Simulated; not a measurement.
# V2NO2 MXene monolayer in a perpendicular field, part 2 of 2

Aim: how the V2NO2 MXene monolayer screens a field along its normal, and what the field does to its bands. A positive field points along +c.

Plane-wave DFT, PBE-D3(BJ), built-in PAW.

So far. Step 2 (Relaxation): The lattice constant a goes from 2.941 to 2.885 Å.

## (3) Atoms held, field 0

A sawtooth potential applies the field, turning back in the middle of the vacuum. With the dipole correction the typed value is the field outside the slab. The induced dipole is small, so the SCF threshold is tight.

The cell differs from the one that the last finished run ended in (c 40.172 → 22.320 Å).

input.yaml

```yaml
crystal:
  lattice:
    - [2.8847343891, 0.0, 0.0]
    - [-1.4423671946, 2.4982532641, 0.0]
    - [0.0, 0.0, 22.3199339231]
  atoms:
    - { symbol: O, position: [0.3333333333, 0.6666666667, 0.4032270002] }
    - { symbol: V, position: [0.6666666667, 0.3333333333, 0.447987759], spin: 0.13 }
    - { symbol: "N", position: [0.0, 0.0, 0.5] }
    - { symbol: V, position: [0.3333333333, 0.6666666667, 0.552012241], spin: 0.13 }
    - { symbol: O, position: [0.6666666667, 0.3333333333, 0.5967729998] }
magnetization:
  spin_polarized: true
kpoints:
  mp_grid: { grid: [18, 18, 1] }
  band_path:
    path: [[0, 0, 0], [0.5, 0, 0], [0.33333333, 0.33333333, 0], [0, 0, 0]]
    npoints: 16
hamiltonian:
  xc: pbe
  dispersion: d3bj
scf:
  occupations: { method: fermi_dirac, width: 0.02585 }
  convergence: { dr2_threshold: 1.0e-10 }
efield:
  axis: 3
  dipole_correction: true
  ramp_position: 0.97
  ramp_width: 0.06
  amplitude: 0
output:
  dos: { projected: true, e_range: [-6, 5] }
  write_potential: true
  write_density: true
  volumetric_format: npy
  elf: true
```

On the command line:

```console
$ dft run input.yaml --threads 2 --pin off --max-ram 3072MiB --backend cpu --events-out ev --progress --plain --runs-dir out
```

Numbers of over 12 decimals in the logs are rounded to 6 here.

What it wrote:

```text
[...]
Crystal: 5 atoms, lattice volume = 160.855 Å³
Basis set: ecut = 420 eV, 3111 PW (Γ)
Bands: 27, of which v1, the nominal top of the filled ones, is band 22 counted from 1 (21 counted from 0)
Symmetry: 6 space group operations
k-points: 37 of 324 (time reversal used)
[...]
Starting moments: Σ|m| = 0.26 μB on 2 of 5 sites
[...]
SCF iter   1: F=—  HF=-7356.532892 eV  |F-HF|=—  |Δ(HF+E_count)|=         —  Δρ=6.38e-2 (↑6.38e-2 ↓6.00e-2)  dr2=2.63e1  dr2_m=1.69e-2  M=0.028 μB ∫|m|=0.044 μB  β_m=0.34  ethr=3.10e-3  p=0.000 e·Å  D=1.19e-13 V/Å  ΔV_dip=-0.00 eV  dr2_dipole=1.35e-8  V_vac-E_F(+/−)=7.67/7.67 eV  ⟨swp⟩=10.4  Hψ=11477  notcnv=0
[...]
efield: sawtooth ramp at fractional position 0.9700 (set: `efield.ramp_position`, or a place that a band, a saddle search or an elastic batch's reference lends), width 0.0600; the density the first Hamiltonian is built on has a dipole p = 0.000 e·Å; the dipole correction subtracts the counter field D = 1.19e-13 V/Å, which shifts the + side's vacuum level by -0.00 eV against the − side's; the planar-averaged density in the ramp window peaks in size at 1.6e-6 e/Å³
[...]
SCF iter   2: F=—  HF=-7350.920088 eV  |F-HF|=—  |Δ(HF+E_count)|=    5.61e0  Δρ=3.49e-2 (↑3.49e-2 ↓3.22e-2)  dr2=8.30e0  dr2_m=7.35e-3  M=0.029 μB ∫|m|=0.043 μB  β_m=0.47  ethr=3.10e-3  p=-0.000 e·Å  D=-1.39e-5 V/Å  ΔV_dip=0.00 eV  dr2_dipole=9.48e-9  V_vac-E_F(+/−)=6.98/6.98 eV  ⟨swp⟩=4.0  Hψ=5830  notcnv=0  defer=40
density mixer auto → msr1: a metal under ldos (density of states about μ 1.71 of a free-electron gas's, 14 screened modes)
SCF iter   3: F=—  HF=-7348.350596 eV  |F-HF|=—  |Δ(HF+E_count)|=    2.57e0  Δρ=6.89e-3 (↑6.83e-3 ↓6.89e-3)  dr2=1.75e-1  dr2_m=7.25e-5  M=0.069 μB ∫|m|=0.074 μB  β_m=0.60  ethr=3.10e-3  p=0.000 e·Å  D=1.28e-5 V/Å  ΔV_dip=-0.00 eV  dr2_dipole=3.21e-9  V_vac-E_F(+/−)=6.40/6.40 eV  ⟨swp⟩=4.2  Hψ=5930  notcnv=0  defer=17
[...]
SCF iter  32: F=-7348.475627 eV  HF=-7348.475650 eV  |F-HF|=2.24e-5  |Δ(HF+E_count)|=   8.76e-5  Δρ=2.47e-4 (↑2.47e-4 ↓1.24e-4)  dr2=3.69e-5  dr2_m=4.53e-5  M=-0.004 μB ∫|m|=1.509 μB  ethr=3.42e-12  p=0.000 e·Å  D=1.28e-4 V/Å  ΔV_dip=-0.00 eV  dr2_dipole=3.02e-6  V_vac-E_F(+/−)=6.30/6.30 eV  ⟨swp⟩=4.9  Hψ=16816  notcnv=0
[...]
iteration 32: the SCF's residuals had fallen too slowly under its mixing. It goes on by minimising its free energy, and can end on another state than longer mixing would; under `scf.algorithm: density_mixing` no SCF does so, but by `scf.convergence.dm_fallback`
SCF iter  33: F=—  HF=-7348.475662 eV  |F-HF|=—  |Δ(HF+E_count)|=   1.25e-5  Δρ=7.60e-5 (↑4.32e-5 ↓7.60e-5)  dr2=1.52e-5  dr2_m=2.19e-6  M=-0.002 μB ∫|m|=1.510 μB  ethr=3.42e-12  p=0.000 e·Å  D=9.60e-5 V/Å  ΔV_dip=-0.00 eV  dr2_dipole=1.46e-7  V_vac-E_F(+/−)=6.30/6.30 eV  ⟨swp⟩=3.0  Hψ=22467  notcnv=0
[...]
SCF iter  40: F=-7348.475659 eV  HF=-7348.475659 eV  |F-HF|=2.18e-11  |Δ(HF+E_count)|=  2.73e-12  Δρ=3.25e-8 (↑3.25e-8 ↓2.19e-8)  dr2=3.02e-12  dr2_m=6.16e-13  M=0.000 μB ∫|m|=1.514 μB  ethr=1.00e-12  p=0.000 e·Å  D=1.85e-7 V/Å  ΔV_dip=-0.00 eV  dr2_dipole=3.24e-14  V_vac-E_F(+/−)=6.30/6.30 eV  ⟨swp⟩=1.3  Hψ=4482  notcnv=0
SCF 1 converged in 40 iterations: F = -7348.475659 eV  dr2 = 3.02e-12
[...]
at 14 of the mixer's solves, the last at iteration 31, it left a direction of its history that read negative out of its fit and stepped the other way along it
WARN: the starting moments were not kept: 1 of 2 ended reversed and 1 kept their direction, counting a site from 0.1 of the cell's largest site moment. The largest reversed, site 3 (counted from 0, in the order of the report's site_moments_mub), started with +0.13 μB and closes at -5.5e-1 μB in its sphere. The net magnetisation is 2.7e-7 μB in size, at most 0.1 of the 0.26 μB that the starting moments add up to as ve [...]
[...]
NSCF: frozen V_eff on 49 k-points
efield: sawtooth ramp at fractional position 0.9700 (kept from the solve that this one continues, or follows in the run), width 0.0600; the density the first Hamiltonian is built on has a dipole p = 0.000 e·Å; the dipole correction subtracts the counter field D = 1.85e-7 V/Å, which shifts the + side's vacuum level by -0.00 eV against the − side's; the planar-averaged density in the ramp window peaks in size at 1.3e-6 e/Å³
SCF converged after 40 iterations
Magnetization: 0.0000 μB (21.5000 up, 21.5000 down)
Absolute magnetization: 1.5137 μB (∫|ρ↑−ρ↓|, with the PAW one-centre terms)
[...]
Per-site moments (μB) at R_I (Å): [(0.00876062, 0.801144), (0.554239, 0.801144), (-2.776723538919785e-9, 0.837447), (-0.554238, 0.801144), (-0.0087606, 0.801144)]
Free energy (F): -7348.475659 eV
[...]
Internal energy: -7348.467728 eV  (E = F + TS)
E sigma→0 (E₀):  -7348.471694 eV
Entropy (-TS):   -0.007931 eV (-1.586 meV/atom)
Fermi energy:    -0.422329 eV
Dipole field:    D = -0.000000 V/Å  (p = -0.000000 e·Å, saw-weighted, corrected)
Work function:   Φ+ = 6.2978 eV   Φ− = 6.2978 eV
Levels:          The Fermi level and band energies are counted from a zero that moves with the ramp; work functions are not
[...]
--- Band table (eV; the first three rows and the last of 74) ---
  k-point 0 ↑: bands = [... 18 lower, -2.8348, -2.8348, -1.5562, -1.5562, -0.4833, -0.1380, -0.1380, 1.0841, ... 1 higher]
  k-point 1 ↑: bands = [... 18 lower, -3.0736, -3.0194, -1.4403, -1.3804, -0.5203, -0.1179, -0.0498, 1.0698, ... 1 higher]
  k-point 2 ↑: bands = [... 18 lower, -3.3819, -2.9144, -1.3616, -1.0641, -0.4557, -0.0273, 0.0987, 1.0372, ... 1 higher]
  k-point 36 ↓: bands = [... 18 lower, -4.4545, -4.3733, -0.6713, -0.5864, -0.0365, 0.4472, 0.9082, 1.0539, ... 1 higher]
```

Run time: 55 s. Hardware: 2 threads of AMD EPYC 9R45, shared host; peak memory 0.94 GiB; 1.8 min of CPU time.

Reading the cycles: dr2 is the Hartree energy of the density residual (eV), the measure of convergence; HF is the Harris–Foulkes estimate of the energy, which meets the free energy F at convergence.

Numbers from this step:

| Item | Value |
| --- | --- |
| energy at zero smearing | -7348.4717 eV |
| site moments | 0.008761, 0.5542, -2.78e-9, -0.5542, -0.008761 μB |
| work function, upper face | 6.298 eV |
| dipole along the normal | -7.52e-8 e·Å |

Running mean over a fixed 2.5 Å (it still follows the layers) of the planar mean; the ramp of the sawtooth is left out. Table of electron's electrostatic potential energy less the Fermi level by z:

```tsv
z (Å)	electron's electrostatic potential energy less the Fermi level (eV)
3	6.30
4	6.30
5	6.30
6	6.29
7	6.11
8	2.04
9	-5.43
10	-11.2
11	-11.8
12	-11.7
13	-7.65
14	-0.302
15	5.56
16	6.28
17	6.30
18	6.30
19	6.30
```

The density of states has structure finer than the step of the table below, so its rows give means over 0.25 eV, whole bins alone (the curve runs from -6 to 1.8 eV). Peaks (eV: height): total -5.890: 17.1, -4.620: 9.92, 0.260: 10.0, 0.400: 11.4, 0.810: 18.9, 1.220: 15.7, 1.440: 49.5; up = down -5.890: 8.53, -4.620: 4.96, 0.260: 5.00, 0.400: 5.70, 0.810: 9.43, 1.220: 7.86, 1.440: 24.8.

Density of states against energy, zero at the Fermi level; means over each step; values in states/eV a cell:

```tsv
energy (eV)	total	up = down
-5.75	3.90	1.95
-5.50	3.42	1.71
-5.25	2.82	1.41
-5.00	2.13	1.06
-4.75	3.73	1.86
-4.50	7.47	3.74
-4.25	5.04	2.52
-4.00	3.87	1.94
-3.75	3.70	1.85
-3.50	2.52	1.26
-3.25	2.13	1.06
-3.00	0.949	0.475
-2.75	0.889	0.444
-2.50	1.21	0.607
-2.25	0	0
-2.00	0	0
-1.75	0	0
-1.50	0	0
-1.25	1.39	0.693
-1.00	3.63	1.82
-0.75	2.20	1.10
-0.50	1.46	0.730
-0.25	1.37	0.683
0.00	3.85	1.92
0.25	4.85	2.42
0.50	7.05	3.53
0.75	8.01	4.01
1.00	1.73	0.867
1.25	4.92	2.46
1.50	9.29	4.65
```

Projected DOS per atom over height of the atomic layer and energy from the Fermi level. Layers: O V N V O from below.

Ten even steps from '0' (0.00 states/eV) to '9' (3.34 states/eV), each cell a mean:
```
01010
09190
05150
07070
06060
02020
01010
03030
01010
00000
00000
00000
10101
00000
30203
30103
41114
71017
41014
21012
21112
43434
```
Columns: height of the atomic layer (Å) from 9 to 13.3 (not evenly spaced); rows upwards: energy from the Fermi level (eV) from -5.96 to 1.78.

Projected DOS per atom, spin up over height of the atomic layer and energy from the Fermi level. Layers: O V N V O from below.

Values in states/eV, 22 rows by 5 columns, each cell a mean:
```
0.01 0.03 0.05 0.45 0.04
0.06 0.40 0.29 2.94 0.22
0.12 1.05 0.18 0.88 0.05
0.18 1.39 0.16 1.19 0.12
0.11 1.48 0.10 0.77 0.07
0.10 0.72 0.06 0.24 0.05
0.06 0.49 0.04 0.10 0.03
0.19 0.94 0.07 0.31 0.11
0.16 0.42 0.02 0.17 0.10
0.00 0.00 0.00 0.00 0.00
0.00 0.00 0.00 0.00 0.00
0.02 0.00 0.02 0.00 0.02
0.17 0.03 0.17 0.02 0.19
0.13 0.04 0.12 0.03 0.14
0.49 0.10 0.36 0.08 0.57
0.47 0.12 0.30 0.11 0.58
0.71 0.22 0.25 0.22 0.80
1.09 0.31 0.14 0.32 1.26
0.81 0.32 0.05 0.27 0.62
0.37 0.17 0.12 0.17 0.39
0.36 0.24 0.19 0.29 0.51
0.71 0.63 0.69 0.52 0.63
```
Columns: height of the atomic layer (Å) from 9 to 13.3 (not evenly spaced); rows upwards: energy from the Fermi level (eV) from -5.96 to 1.78.

Projected DOS per atom, spin down over height of the atomic layer and energy from the Fermi level. Layers: O V N V O from below.

Values in states/eV, 22 rows by 5 columns, each cell a mean:
```
0.04 0.45 0.05 0.03 0.01
0.22 2.94 0.29 0.40 0.06
0.05 0.88 0.18 1.05 0.12
0.12 1.19 0.16 1.39 0.18
0.07 0.77 0.10 1.48 0.11
0.05 0.24 0.06 0.72 0.10
0.03 0.10 0.04 0.49 0.06
0.11 0.31 0.07 0.94 0.19
0.10 0.17 0.02 0.42 0.16
0.00 0.00 0.00 0.00 0.00
0.00 0.00 0.00 0.00 0.00
0.02 0.00 0.02 0.00 0.02
0.19 0.02 0.17 0.03 0.17
0.14 0.03 0.12 0.04 0.13
0.57 0.08 0.36 0.10 0.49
0.58 0.11 0.30 0.12 0.47
0.80 0.22 0.25 0.22 0.71
1.26 0.32 0.14 0.31 1.09
0.62 0.27 0.05 0.32 0.81
0.39 0.17 0.12 0.17 0.37
0.51 0.29 0.19 0.24 0.36
0.63 0.52 0.69 0.63 0.71
```
Columns: height of the atomic layer (Å) from 9 to 13.3 (not evenly spaced); rows upwards: energy from the Fermi level (eV) from -5.96 to 1.78.

Deep bands are left out, so band numbers here count from the lowest band kept and differ from the log's. The electronic bands at the labelled points (eV, zero at the Fermi level; # counts the bands kept):

```tsv
point	up #10	up #11	up #12	up #13	down #10	down #11	down #12	down #13
Γ	-1.13	-1.13	-0.06	0.28	-1.13	-1.13	-0.06	0.28
halfway	-1.07	-0.17	0.48	0.71	-1.07	-0.17	0.48	0.71
M	-1.34	0.25	0.33	0.82	-1.34	0.25	0.33	0.82
halfway	-0.79	0.19	0.37	0.80	-0.79	0.19	0.37	0.80
K	-0.25	-0.16	0.39	0.87	-0.25	-0.16	0.39	0.87
halfway	-0.80	-0.14	0.56	0.82	-0.80	-0.14	0.56	0.82
Γ	-1.13	-1.13	-0.06	0.28	-1.13	-1.13	-0.06	0.28
```

Site moment by atom:

```tsv
atom	site moment (μB)
O1	0.009
V2	0.554
N3	0.000
V4	-0.554
O5	-0.009
```

Spin density in the ca plane at fractional y = 0.333, with atoms of V and O within 0.2 Å of it.

Ten even steps from '0' (-0.07 e/Å³) to '9' (0.72 e/Å³), each cell a mean:
```
00000000000000000011221100000000000000000000
00000000000000000113663110000000000000000000
00000000000000000114994110000000000000000000
00000000000000000112553110000000000000000000
00000000000000000011221100000000000000000000
00000000000000000000110000000000000000000000
00000000000000000000000000000000000000000000
00000000000000000001111000000000000000000000
```
Columns run along c (16.0 Å, from fractional 0.12 to 0.83 of the cell), rows up along a (2.9 Å). Atoms in or near the plane, at fractional coordinates: V at (0.45, 0.67), O at (0.60, 0.67).

Valence density in the ca plane at fractional y = 0.333, with atoms of V and O within 0.2 Å of it. It is the smooth field of the valence electrons, not physical close to the nuclei.

Ten steps, logarithmic in the rise over the least value, from '0' (0 e/Å³) to '9' (13 e/Å³), each cell a mean:
```
00000000000000001124664322224553100000000000
00000000000000000136997321235775200000000000
00000000000000000137997321236886310000000000
00000000000000000126886321235775200000000000
00000000000000001223554322223443100000000000
00000000000000001233223333333221000000000000
00000000000000001333223343343210000000000000
00000000000000001233223333333221000000000000
```
Columns run along c (16.0 Å, from fractional 0.12 to 0.83 of the cell), rows up along a (2.9 Å). Atoms in or near the plane, at fractional coordinates: V at (0.45, 0.67), O at (0.60, 0.67).

ELF in the ca plane at fractional y = 0.333, with atoms of V and O within 0.2 Å of it. It is the smooth field of the valence electrons, not physical close to the nuclei.

Ten even steps from '0' (0.00) to '9' (0.83), each cell a mean:
```
00000000000000000002322552242115899631000000
00000000000000000000016886211148889952000000
00000000000000000000028887211158659962000000
00000000000000000000115885121138889852000000
00000000000000000012332442343114788631000000
00000000000000000125774113673111232100000000
00000000000000000136885225883121000000000000
00000000000000000025663113673111343200000000
```
Columns run along c (16.0 Å, from fractional 0.07 to 0.78 of the cell), rows up along a (2.9 Å). Atoms in or near the plane, at fractional coordinates: V at (0.45, 0.67), O at (0.60, 0.67).

The work function of the upper face is 6.30 eV.

## (4) Single point, field 0.1 V/Å

Changes to input.yaml since step 3:

```diff
@@ -29,5 +29,4 @@
   ramp_width: 0.06
-  amplitude: 0
+  amplitude: 0.1
 output:
-  dos: { projected: true, e_range: [-6, 5] }
   write_potential: true
@@ -35,2 +34 @@
   volumetric_format: npy
-  elf: true
```

What it wrote:

```text
[...]
Crystal: 5 atoms, lattice volume = 160.855 Å³
Basis set: ecut = 420 eV, 3111 PW (Γ)
Bands: 27, of which v1, the nominal top of the filled ones, is band 22 counted from 1 (21 counted from 0)
Symmetry: 6 space group operations
k-points: 37 of 324 (time reversal used)
[...]
Starting moments: Σ|m| = 0.26 μB on 2 of 5 sites
[...]
k-point 1 ↑: bands = [... 18 lower, -3.0738, -3.0198, -1.4419, -1.3819, -0.5231, -0.1196, -0.0518, 1.0689, ... 1 higher]
  k-point 2 ↑: bands = [... 18 lower, -3.3823, -2.9145, -1.3633, -1.0656, -0.4581, -0.0291, 0.0963, 1.0363, ... 1 higher]
  k-point 36 ↓: bands = [... 18 lower, -4.4476, -4.3818, -0.6696, -0.5849, -0.0345, 0.4494, 0.9095, 1.0542, ... 1 higher]
[key lines of the parts left out:]
SCF converged after 28 iterations
Magnetization: 0.0070 μB (21.5035 up, 21.4965 down)
Free energy (F): -7348.476736 eV
Fermi energy:    -0.422521 eV
Dipole field:    D = 0.024225 V/Å  (p = 0.021535 e·Å, saw-weighted, corrected)
```

The job ended after 22 s (2 threads; peak memory 0.7 GiB).

The dipole is 0.0215 e·Å.

## (5) Atoms held, field -0.1 V/Å

Changes to input.yaml since step 4:

```diff
@@ -29,3 +29,3 @@
   ramp_width: 0.06
-  amplitude: 0.1
+  amplitude: -0.1
 output:
```

What it wrote:

```text
[...]
Crystal: 5 atoms, lattice volume = 160.855 Å³
Basis set: ecut = 420 eV, 3111 PW (Γ)
Bands: 27, of which v1, the nominal top of the filled ones, is band 22 counted from 1 (21 counted from 0)
Symmetry: 6 space group operations
k-points: 37 of 324 (time reversal used)
[...]
Starting moments: Σ|m| = 0.26 μB on 2 of 5 sites
[...]
k-point 1 ↑: bands = [... 18 lower, -3.0738, -3.0198, -1.4419, -1.3819, -0.5231, -0.1196, -0.0518, 1.0689, ... 1 higher]
  k-point 2 ↑: bands = [... 18 lower, -3.3823, -2.9145, -1.3633, -1.0656, -0.4581, -0.0291, 0.0963, 1.0363, ... 1 higher]
  k-point 36 ↓: bands = [... 18 lower, -4.4476, -4.3818, -0.6696, -0.5849, -0.0345, 0.4494, 0.9095, 1.0542, ... 1 higher]
[key lines of the parts left out:]
SCF converged after 30 iterations
Magnetization: 0.0070 μB (21.5035 up, 21.4965 down)
Free energy (F): -7348.476736 eV
Fermi energy:    -0.422523 eV
Dipole field:    D = -0.024228 V/Å  (p = -0.021537 e·Å, saw-weighted, corrected)
```

Run time: 23 s. Hardware: 2 threads; peak memory 0.69 GiB; 44 s of CPU time.

The dipole is -0.0215 e·Å.

## (6) Response, atoms held

This step: plane-wave DFT, PBE-D3(BJ), built-in PAW; response to a field along the normal, atoms held.

The dipoles give the slope, and the difference of two potentials shows where the field is screened.

Numbers from this step:

```yaml
equivalent_conductor_thickness_p_eps_0ae: 5.407 Å
distance_between_the_outer_atoms: 4.320 Å
```

Table of dipole of the cell by applied field:

```tsv
applied field (V/Å)	dipole of the cell (e·Å)
-0.1000	-0.0215
0.0000	-7.5e-8
0.1000	0.0215
```

The total moment by applied field:

```tsv
applied field (V/Å)	total moment (μB)
-0.1000	0.00700
0.0000	2.7e-7
0.1000	0.00700
```

Local field over the applied field, running mean. From the potentials at -0.1 and 0.1 V/Å; running mean over 2.5 Å. Local field over applied field against z:

```tsv
z (Å)	local field over applied field
4.5	1.000
5.0	1.000
5.5	0.998
6.0	0.994
6.5	0.977
7.0	0.929
7.5	0.818
8.0	0.660
8.5	0.480
9.0	0.303
9.5	0.155
10.0	0.0652
10.5	0.0243
11.0	0.0140
11.5	0.0157
12.0	0.0349
12.5	0.0897
13.0	0.203
13.5	0.365
14.0	0.546
14.5	0.720
15.0	0.865
15.5	0.952
16.0	0.985
16.5	0.996
17.0	0.999
17.5	1.000
18.0	1.000
```

Electrons, planar mean, per unit field. Induced electron density against z:

z (Å), induced electron density (e/Å³ per V/Å) and a bar from the least value:
```
     4.02    0.00000 ###############
     4.46    0.00000 ###############
     4.76    0.00000 ###############
     5.21    0.00000 ###############
     5.51    0.00001 ###############
     5.95    0.00002 ###############
     6.40    0.00007 ###############
     6.70    0.00014 ################
     7.14    0.00043 #################
     7.44    0.00087 ##################
     7.89    0.00223 #######################
     8.33    0.00398 ##############################
     8.63    0.00336 ############################
     9.08    0.00163 #####################
     9.37    0.00161 #####################
     9.82    0.00015 ################
    10.27    0.00003 ###############
    10.56    0.00033 ################
    11.01    0.00002 ###############
    11.31   -0.00002 ###############
    11.76   -0.00033 ##############
    12.05   -0.00003 ###############
    12.50   -0.00015 ##############
    12.95   -0.00161 #########
    13.24   -0.00163 #########
    13.69   -0.00336 ##
    13.99   -0.00398 
    14.43   -0.00223 #######
    14.88   -0.00087 ############
    15.18   -0.00043 #############
    15.62   -0.00014 ##############
    15.92   -0.00007 ###############
    16.37   -0.00002 ###############
    16.81   -0.00001 ###############
    17.11    0.00000 ###############
    17.56    0.00000 ###############
    17.86    0.00000 ###############
    18.30    0.00000 ###############
```

By hand: between -0.1 and 0.1 V/Å the dipole changes by 0.04307 e·Å, a slope of 0.2154 e·Å²/V. A perfect conductor of thickness t has p = ε₀AEt, so t = 180.95 × 0.2154 / 7.207 = 5.41 Å (e/ε₀ = 180.95 V·Å, A in Å²).

The induced dipole is that of a conductor 5.41 Å thick.

## (7) Summary of results

| Item | Value |
| --- | --- |
| gap without field | none |
| work function, upper face | 6.30 eV |
| equivalent conductor thickness, atoms held | 5.41 Å |

**Reading.** The induced dipole equals that of a perfect conductor 5.41 Å thick, while the outer atoms lie 4.32 Å apart. There is no gap over 0.03 eV, with or without the field. The magnetic order is the one reached from the typed start; other orders were not compared. The MXene's terminations sit over the metal atoms of its far layer; the site over carbon or nitrogen, which some compounds prefer, was not run.

[Logs are printed without paths, hosts, clocks, repeated set-up lines and the standing remarks that a program may print on its own settings, such as how far it seeks lower states.]

[Hosts, paths, dates, database ids (printed as entryN), source tags and the programs' standing remarks are cut or masked in the printed files.]

[Maps of the electrostatic potential energy from the program leave out the sawtooth potential of an applied field or a dipole correction, so their vacuum need not be flat; planar profiles and work functions include it.]
